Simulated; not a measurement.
# Ionisation potential and electron affinity of TeWSe (2H monolayer (Janus))

Aim: where the band edges of TeWSe (2H monolayer (Janus)) lie below the vacuum, level by level.

Program: an electronic-structure code. Level of theory: density functionals and G0W0, plane waves, PAW, Coulomb interaction cut off across the vacuum. Results are calculated unless marked as measured.

## (1) The structure

The cell holds 3 atoms: 1 W, 1 Se and 1 Te. Its edges and angles: a = 3.381 Å, b = 3.381 Å, c = 30.200 Å, α = 90.0°, β = 90.0°, γ = 120.0°. Vacuum lies along c.

The structure was relaxed with PBEsol. The runs that relaxed it are not among those shown. Spin-orbit coupling is left out unless a step names it. The Coulomb interaction is cut off across the vacuum.

## (2) PBEsol, 6×6×1 mesh

Levels along a band path, at the cheap level, show where the edges lie and whether the meshes to come will hold them.

This step: DFT, PBEsol, plane waves, PAW; PAW set soft_1.

input.yaml reads:

```yaml
crystal:
  lattice:
    - [3.3814410947, 0.0, 0.0]
    - [-1.6907205473, 2.9284138894, 0.0]
    - [0.0, 0.0, 30.2]
  atoms:
    - { symbol: W, position: [0.3333333333, 0.6666666667, 0.5041438532] }
    - { symbol: Se, position: [0.6666666667, 0.3333333333, 0.5577226774] }
    - { symbol: Te, position: [0.6666666667, 0.3333333333, 0.4422773226] }
  periodic: [true, true, false]
kpoints:
  mp_grid: { grid: [6, 6, 1] }
  band_path:
    path:
      - [0, 0, 0]
      - [0.5, 0, 0]
      - [0.3333333333333, 0.3333333333333, 0]
      - [0, 0, 0]
    npoints: 10
hamiltonian:
  xc: pbesol
  pseudopotentials: { kind: paw, paw: { folder: soft_1 }, xc_functional: pbe }
scf:
  occupations: { method: fermi_dirac, width: 0.02 }
  n_extra_bands: 5
output:
  eigenvalues: true
  write_density: true
  write_potential: true
  elf: true
  volumetric_format: npy
```

On the command line:

```sh
$ dft run input.yaml --threads 4 --pin off --max-ram 17510MiB --backend cpu --events-out ev --progress --plain --runs-dir out
```

Numbers of over 12 decimals in the logs are rounded to 6 here.

The program printed:

```text
scf.n_extra_bands = 5 over 23 filled bands (N_el = 46.0): the run solves 28 bands
Engine: dft, aarch64-unknown-linux-gnu
Pseudopotentials: kind: paw
Pseudopotential: W, paw, valence charge 14, recommended cutoff 420 eV (normal), soft_1/W.paw
Pseudopotential: Se, paw, valence charge 16, recommended cutoff 420 eV (normal), soft_1/Se.paw
Pseudopotential: Te, paw, valence charge 16, recommended cutoff 420 eV (normal), soft_1/Te.paw
Functional definition: PBEsol
  exchange = pbesol_x
  correlation = pbesol_c
Crystal: 3 atoms, lattice volume = 299.048 Å³
Basis set: ecut = 420 eV, 5885 PW (Γ)
Bands: 28, of which v1, the nominal top of the filled ones, is band 23 counted from 1 (22 counted from 0)
Symmetry: 6 space group operations
Space group: P3m1 (ITA 156), of the structure as read, at distance tolerance 6.7e-5 Å
k-points: 7 of 36 (time reversal used)
Non-local potential: W, projectors of the file, l = 0: 3, l = 1: 2, l = 2: 2, l = 3: 1
Non-local potential: Se, projectors of the file, l = 0: 2, l = 1: 2, l = 2: 3, l = 3: 1
Non-local potential: Te, projectors of the file, l = 0: 2, l = 1: 2, l = 2: 2, l = 3: 1
PAW form: soft (Blöchl's): semilocal exchange-correlation on the pseudo side does not see the compensation charge
PAW frozen core: W, regenerated for the run's functional, and the local potential with it (the file was generated under x = pbe(κ = 0.804, μ = 0.219515), c = pbe(β = 0.066725))
PAW frozen core: Se, regenerated for the run's functional, and the local potential with it (the file was generated under x = pbe(κ = 0.804, μ = 0.219515), c = pbe(β = 0.066725))
PAW frozen core: Te, regenerated for the run's functional, and the local potential with it (the file was generated under x = pbe(κ = 0.804, μ = 0.219515), c = pbe(β = 0.066725))
PAW one-centre angular grid: W, 590 points (default); XC on 64 Gauss nodes
PAW one-centre angular grid: Se, 590 points (default); XC on 64 Gauss nodes
PAW one-centre angular grid: Te, 590 points (default); XC on 64 Gauss nodes
Initial density: superposition of atomic densities (neutral atoms: chi_scale 0, normalization atom)
Initial wavefunctions: pseudopotential atomic-orbital guess
Functional: x = pbesol(κ = 0.804, μ = 0.123457), c = pbesol(β = 0.046)
SCF iter   1: F=—  HF=-22584.721920 eV  |F-HF|=—  |Δ(HF+E_count)|=         —  Δρ=1.50e-2  dr2=2.52e0  ethr=3.10e-3  ⟨swp⟩=17.3  Hψ=1564  notcnv=0
preconditioner: auto → Resta (q_TF=auto, 1.997 Å⁻¹)  ε∞=2.2  [insulator: Δε(μ)=1.303 eV  Ē_g=8.445 eV  σ=0.020 eV  W_gap=1.00  n_scr=18 (ndim 8)  ℏωp=9.1 eV  f_vac=0.748  D(μ)=0.00/eV (n_scr^D=0)  ε∞_Penn≈2.2  vacuum switching on, ρ_ref=5.2e-3 e/Å³]
SCF iter   2: F=—  HF=-22584.678061 eV  |F-HF|=—  |Δ(HF+E_count)|=   4.39e-2  Δρ=1.37e-2  dr2=4.18e0  ethr=3.10e-3  ⟨swp⟩=4.9  Hψ=409  notcnv=0  defer=7
SCF iter   3: F=—  HF=-22584.333384 eV  |F-HF|=—  |Δ(HF+E_count)|=   3.45e-1  Δρ=6.81e-3  dr2=4.92e-1  ethr=3.10e-3  ⟨swp⟩=4.3  Hψ=400  notcnv=0  defer=7
SCF iter   4: F=—  HF=-22584.287385 eV  |F-HF|=—  |Δ(HF+E_count)|=   4.60e-2  Δρ=3.44e-3  dr2=1.09e-1  ethr=1.07e-3  ⟨swp⟩=3.6  Hψ=342  notcnv=0  defer=7
SCF iter   5: F=—  HF=-22584.274405 eV  |F-HF|=—  |Δ(HF+E_count)|=   1.30e-2  Δρ=1.40e-3  dr2=4.76e-3  ethr=2.37e-4  ⟨swp⟩=3.1  Hψ=337  notcnv=0  defer=7
SCF iter   6: F=—  HF=-22584.274514 eV  |F-HF|=—  |Δ(HF+E_count)|=   1.09e-4  Δρ=4.37e-4  dr2=1.00e-3  ethr=1.03e-5  ⟨swp⟩=3.6  Hψ=471  notcnv=0  defer=7
SCF iter   7: F=—  HF=-22584.274510 eV  |F-HF|=—  |Δ(HF+E_count)|=   3.99e-6  Δρ=1.40e-4  dr2=5.27e-5  ethr=2.17e-6  ⟨swp⟩=2.9  Hψ=305  notcnv=0  defer=7
SCF iter   8: F=—  HF=-22584.274530 eV  |F-HF|=—  |Δ(HF+E_count)|=   2.01e-5  Δρ=3.82e-5  dr2=4.97e-6  ethr=1.15e-7  ⟨swp⟩=3.4  Hψ=330  notcnv=0  defer=7
SCF iter   9: F=—  HF=-22584.274535 eV  |F-HF|=—  |Δ(HF+E_count)|=   5.27e-6  Δρ=8.37e-6  dr2=4.46e-7  ethr=1.08e-8  ⟨swp⟩=3.7  Hψ=426  notcnv=0  defer=7
SCF iter  10: F=-22584.274535 eV  HF=-22584.274535 eV  |F-HF|=2.70e-8  |Δ(HF+E_count)|=   1.74e-7  Δρ=3.05e-6  dr2=3.35e-8  ethr=2.17e-10  ⟨swp⟩=17.1  Hψ=915  notcnv=0
SCF 1 converged in 10 iterations: F = -22584.274535 eV  dr2 = 3.35e-8
[...]
NSCF: frozen V_eff on 31 k-points
WARN: The output density's exchange-correlation potential varies sharply where the density is thin. Do not read a vacuum level from v_tot or v_xc, or from such a field of the output density. On a cell that repeats whose density bears no net charge and no dipole along the vacuum's axis use v_es (v_loc + v_h of the components); under efield.dipole_correction with no amplitude use v_es + v_field, which holds any externa [...]
SCF converged after 10 iterations
Free energy (F): -22584.274535 eV
Harris-Foulkes:  -22584.274535 eV  (|F-HF|=2.70e-8)
Internal energy: -22584.274535 eV  (E = F + TS)
E sigma→0 (E₀):  -22584.274535 eV
Fermi energy:    -4.252568 eV
--- Per-component energies (eV) ---
  E_band       = -1533.241468
  E_kinetic    = 707.612891
  E_local      = -116435.121532  (includes V_loc(G=0)·N_el)
  E_nonlocal   = -305.801779
  E_hartree    = 57837.931300
  E_xc         = -472.538094
  E_vxc        = -424.134284  (∫ρ·V_xc dr)
  E_paw        = -15132.236845  (= ΣΔE_a)
  E_vpaw       = -751.635479  (= ΣTr[D̂ρ^β])
  E_aug_tail   = -0.000125  (compensation charges beyond the density's cutoff)
  E_ewald      = 51214.274528
  E_core_change = 1.605121  (= ΣΔE_core)
  E_smearing   = -0.000000  (= −TS)
  E_closure    = -0.000000  (closes the sum)
  Σ components = -22584.274535   (vs F -22584.274535, Δ=0.00e0)
--- Band table (eV; the first three rows and the last of 7) ---
  k-point 0: bands = [... 19 lower, -7.1727, -5.7776, -5.7776, -5.2554, -1.9872 (-1.9872°), -1.9872 (-1.9872°), -1.1517, -1.1517, ... 1 higher]
  k-point 1: bands = [... 19 lower, -7.0195, -6.2426, -6.1143, -5.4014, -2.8090, -2.3693, -2.1147, -1.1818, ... 1 higher]
  k-point 2: bands = [... 19 lower, -7.4383, -6.8680, -6.0840, -5.7570, -3.1600, -2.7177, -1.7598, -0.7446, ... 1 higher]
  k-point 6: bands = [... 19 lower, -8.4134, -8.2951, -7.0500, -4.9940, -3.4973, -2.5599, -1.6140, -0.2086, ... 1 higher]
  ° read free of the cell's end (the report's vacuum.weakly_bound_levels)
```

Elapsed: 5.3 s, on 4 threads of Arm Neoverse V1, shared host; peak memory 0.59 GiB; 20 s of CPU time.

In the SCF lines HF is the Harris–Foulkes energy and dr2 the Hartree energy of the density residual, in eV; the loop may stop once dr2 is under the threshold and the program's other checks hold. Hψ counts applications of the Hamiltonian.

This step gave:

```yaml
filled_bands: 23
gap: 1.496 eV
valence_top_at: K
conduction_bottom_at: k = (0.200, 0.200, 0.000)
least_direct_gap: 1.497 eV
cell_height: 30.20 Å
thickness_between_outer_atoms: 3.486 Å
ionisation_potential_top_face: 5.329 eV
electron_affinity_top_face: 3.832 eV
```

The gap is indirect, with the least direct gap 0.000 eV higher.

The planar mean of the electrostatic potential energy by height above the sheet's middle:

| height above the sheet's middle (Å) | planar mean of the electrostatic potential energy (eV) |
| --- | --- |
| -8 | -0.335 |
| -7 | -0.335 |
| -6 | -0.335 |
| -5 | -0.342 |
| -4 | -0.456 |
| -3 | -2.46 |
| -2 | -12.8 |
| -1 | -11.5 |
| 0 | -17.2 |
| 1 | -10.8 |
| 2 | -7.63 |
| 3 | -0.877 |
| 4 | 0.273 |
| 5 | 0.331 |
| 6 | 0.334 |
| 7 | 0.335 |
| 8 | 0.335 |

## (3) HSE06, 6×6×1 mesh

The screened hybrid is the usual rung above semilocal functionals: a quarter of exact exchange, cut off beyond a few ångström.

This step: DFT, HSE06, plane waves, PAW; PAW set soft_1.

input.yaml, the sections that differ from step 2:

```yaml
kpoints:
  mp_grid: { grid: [6, 6, 1] }
  band_path:
    path:
      - [0.0, 0.0, 0.0]
      - [0.5, 0.0, 0.0]
      - [0.3333333333, 0.3333333333, 0.0]
      - [0.2, 0.2, 0.0]
    npoints: 1
hamiltonian:
  xc: hse06
  pseudopotentials: { kind: paw, paw: { folder: soft_1 } }
scf:
  occupations: { method: fixed }
  n_extra_bands: 5
  convergence: { dr2_threshold: 1.0e-10 }
# crystal, output: as in step 2
```

The program printed:

```text
[...]
davidson cushion auto → on  (no smearing: the cushion is to keep the highest requested band from converging to the state above it; pin scf.eigensolver.cushion to override)
Crystal: 3 atoms, lattice volume = 299.048 Å³
Basis set: ecut = 420 eV, 5885 PW (Γ)
Bands: 28, of which v1, the nominal top of the filled ones, is band 23 counted from 1 (22 counted from 0)
Symmetry: 6 space group operations
[...]
k-points: 7 of 36 (time reversal used)
[...]
iter 1 solved again at ethr=4.30e-3 eV; its pass at ethr=1.00e-1 eV (dr2=1.98e0 eV) is discarded
[...]
SCF iter   8: F=-22835.873933 eV  HF=-22835.873964 eV  |F-HF|=3.04e-5  |Δ(HF+E_count)|=   3.94e-4  Δρ=1.26e-4  dr2=5.16e-5  ethr=1.16e-7  ⟨swp⟩=4.3  Hψ=1077  notcnv=0
SCF 1 stopped early in 8 iterations: F = -22835.873933 eV  dr2 = 5.16e-5
[...]
NSCF: frozen V_eff on 4 k-points
[...]
hybrid SCF converged: 2 outer / 15 inner (+8 warm-up), last move |dexx| = 7.81e-7 eV, tail = 2.87e-8 eV
Stability not checked: this state was not tested for a lower state beside it, because the functional holds exact exchange (a hybrid, or Hartree-Fock), whose exchange loop this test does not read (fock_operator; see scf.lower_state_search)
Free energy (F): -22842.731391 eV
Frozen-core exchange: fock
[...]
Internal energy: -22842.731391 eV  (E = F + TS)
E sigma→0 (E₀):  -22842.731391 eV
Fermi energy:    -5.264229 eV
[...]
--- Band table (eV; the first three rows and the last of 7) ---
  k-point 0: bands = [... 19 lower, -7.8190, -6.1988, -6.1988, -5.5903, -1.6493, -1.6493, -0.9099, -0.7819, ... 1 higher]
  k-point 1: bands = [... 19 lower, -7.6337, -6.7442, -6.5882, -5.7829, -2.5423, -2.0186, -1.8144, -0.7760, ... 1 higher]
  k-point 2: bands = [... 19 lower, -8.0848, -7.4613, -6.5415, -6.2254, -2.9127, -2.4485, -1.3601, -0.2672, ... 1 higher]
  k-point 6: bands = [... 19 lower, -9.1923, -9.0314, -7.6902, -5.2642, -3.2999, -2.2555, -1.2037, 0.2886, ... 1 higher]
  the weakly bound empty levels are not read free of the cell's end (exact_exchange)
```

Run time: 80 s. Hardware: 4 threads; peak memory 4.4 GiB; 5 min of CPU time.

This step gave:

- gap: 1.959 eV
- valence top at: K
- conduction bottom at: k = (0.200, 0.200, 0.000)
- least direct gap: 1.964 eV
- cell height: 30.20 Å
- thickness between outer atoms: 3.486 Å
- ionisation potential (top face): 5.647 eV
- electron affinity (top face): 3.688 eV
- exact-exchange fraction: 0.25

The gap stands +0.46 eV against PBEsol.

## (4) PBE0, 6×6×1 mesh

PBE0 keeps its quarter of exact exchange at all distances, which suits crystals with ε∞ near 4 best.

This step: DFT, PBE0, plane waves, PAW; PAW set soft_1.

Changes to input.yaml since step 3:

```diff
@@ -20,3 +20,3 @@
 hamiltonian:
-  xc: hse06
+  xc: pbe0
   pseudopotentials: { kind: paw, paw: { folder: soft_1 } }
@@ -25,8 +25,3 @@
   n_extra_bands: 5
-  convergence: { dr2_threshold: 1.0e-10 }
 output:
   eigenvalues: true
-  write_density: true
-  write_potential: true
-  elf: true
-  volumetric_format: npy
```

The program printed:

```text
[...]
Crystal: 3 atoms, lattice volume = 299.048 Å³
Basis set: ecut = 420 eV, 5885 PW (Γ)
Bands: 28, of which v1, the nominal top of the filled ones, is band 23 counted from 1 (22 counted from 0)
Symmetry: 6 space group operations
[...]
k-points: 7 of 36 (time reversal used)
[...]
k-point 0: bands = [... 19 lower, -8.2036, -6.5450, -6.5450, -5.9450, -1.2927, -1.2927, -0.6708, -0.4065, ... 1 higher]
  k-point 1: bands = [... 19 lower, -8.0098, -7.0988, -6.9480, -6.1367, -2.1937, -1.6694, -1.4540, -0.4025, ... 1 higher]
  k-point 2: bands = [... 19 lower, -8.4619, -7.8347, -6.9140, -6.5773, -2.5567, -2.0975, -0.9955, 0.1144, ... 1 higher]
  k-point 6: bands = [... 19 lower, -9.5849, -9.4208, -8.0644, -5.5943, -2.9759, -1.9022, -0.8201, 0.6575, ... 1 higher]
  the weakly bound empty levels are not read free of the cell's end (exact_exchange)
[key lines of the parts left out:]
Free energy (F): -22839.342129 eV
Fermi energy:    -5.594296 eV
```

Wall time 78 s (4 threads); peak memory 4.4 GiB; 4.9 min of CPU time.

Numbers from this step:

```
gap                             : 2.618 eV
valence top at                  : K
conduction bottom at            : K
least direct gap                : 2.618 eV
ionisation potential (top face) : 5.981 eV
electron affinity (top face)    : 3.362 eV
```

The gap stands +1.12 eV against PBEsol, and the conduction bottom moves to (0.333, 0.333, 0.000).

(Continued in part 2 of 2.)

[Paths, hosts, dates, memory and timing lines, banners, echoed tables and standing remarks are left out of the program output.]

[Logs are printed without paths, hosts, clocks, repeated set-up lines and the standing remarks that a program may print on its own settings, such as how far it seeks lower states.]

[Runs of the session that timed out or met a known fault of the program may be left out.]

[Cells called generated may have been cut or substituted from an entry of the Crystallography Open Database or the Materials Project.]

[Hosts, paths, dates, database ids (printed as entryN), source tags and the programs' standing remarks are cut or masked in the printed files.]
